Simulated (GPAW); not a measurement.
# Bi2Se3 quintuple layer monolayer: dipole along the normal against field, fitted and tested on a withheld row

System: Bi2Se3 quintuple layer monolayer, 3 Se and 2 Bi in the cell. Cell as run: a = 4.183, b = 4.183, c = 23.031 Å, angles 90.0, 90.0, 120.0°, 5 atoms. From the study “Screening of a field by Bi2Se3 quintuple layer monolayer”.

Method: GPAW, PAW setups; layer in a repeated cell with vacuum, relaxation of atoms and in-plane cell; induced dipole against applied field (GPAW 26.7.0). Settings shared by all rows: cutoff 400 eV. The levels nearest the Fermi level on the mesh lie 0.856 eV apart, so the slab is gapped there: the smearing puts the Fermi level inside the gap, and from either face the ionisation energy is the work function plus 0.50 eV. Both are Kohn-Sham levels on the mesh, and semilocal gaps are too small, so the affinity tends to come out too large and the ionisation energy too small. The layer's cell and atoms come from the relaxation; spin-orbit coupling and temperature are left out.

Results; the value marked ? is withheld:

```csv
field (V/Å),dipole along the normal (e·Å)
-0.2,-0.1492
-0.1,-0.0746
-0.05,-0.0373
0,?
0.05,0.0373
0.1,0.0746
0.2,0.1492
0.3,0.2239
```

**Question.** What dipole along the normal should the row at field = 0 V/Å hold? Fit a suitable law to the other rows.

**Law.** In a weak field the induced dipole is proportional to the field, so the points should lie on a straight line whose intercept is the permanent dipole. In symbols, p = c0 + c1 F, with dipole along the normal in e·Å.

**Fit.** Least squares on 7 rows: the means are 0.0428571 for F and 0.0319857 for the value; the sums about the means are Sxx = 0.182143 and Sxy = 0.135904. So c1 = Sxy/Sxx = 0.746141 and c0 = 0.0319857 − c1 × 0.0428571 = 8.2353e-6.

| field (V/Å) | computed | fit | computed − fit |
| --- | --- | --- | --- |
| -0.2 | -0.1492 | -0.14922 | 0.00002 |
| -0.1 | -0.0746 | -0.07461 | 0.00001 |
| -0.05 | -0.0373 | -0.03730 | 0.00000 |
| 0.05 | 0.0373 | 0.03732 | -0.00002 |
| 0.1 | 0.0746 | 0.07462 | -0.00002 |
| 0.2 | 0.1492 | 0.14924 | -0.00004 |
| 0.3 | 0.2239 | 0.22385 | 0.00005 |

The slope, 0.746 e Å²/V, is the response of the cell; times 14.40 eV Å it is a polarisability volume α of 10.7 Å³. Over the cell's area of 15.15 Å², 4πα/A = 8.91 Å, which in a slab model is d (1 − 1/ε).

**Prediction.** At field = 0 V/Å the law predicts 0.00001 e·Å. The computed value is -0.0004 e·Å, 0.00041 below the prediction. The row lies between fitted rows, so this is an interpolation. The miss is 15 times the rms residual of the fit, 0.00003.

Measured cost of this study's runs, whether or not they are used above (GPAW, whole script, PBE, Bi2Se3, 5 atoms, k-mesh 9×9, cutoff 400 eV): 8 runs, 80 s to 4.6 min each, on 1 thread of Intel Xeon Platinum 8259CL at 2.50GHz (Skylake/Cascade Lake), shared host.

[Logs are printed without paths, hosts, clocks, repeated set-up lines and the standing remarks that a program may print on its own settings, such as how far it seeks lower states.]

[Hosts, paths, dates, database ids (printed as entryN), source tags and the programs' standing remarks are cut or masked in the printed files.]
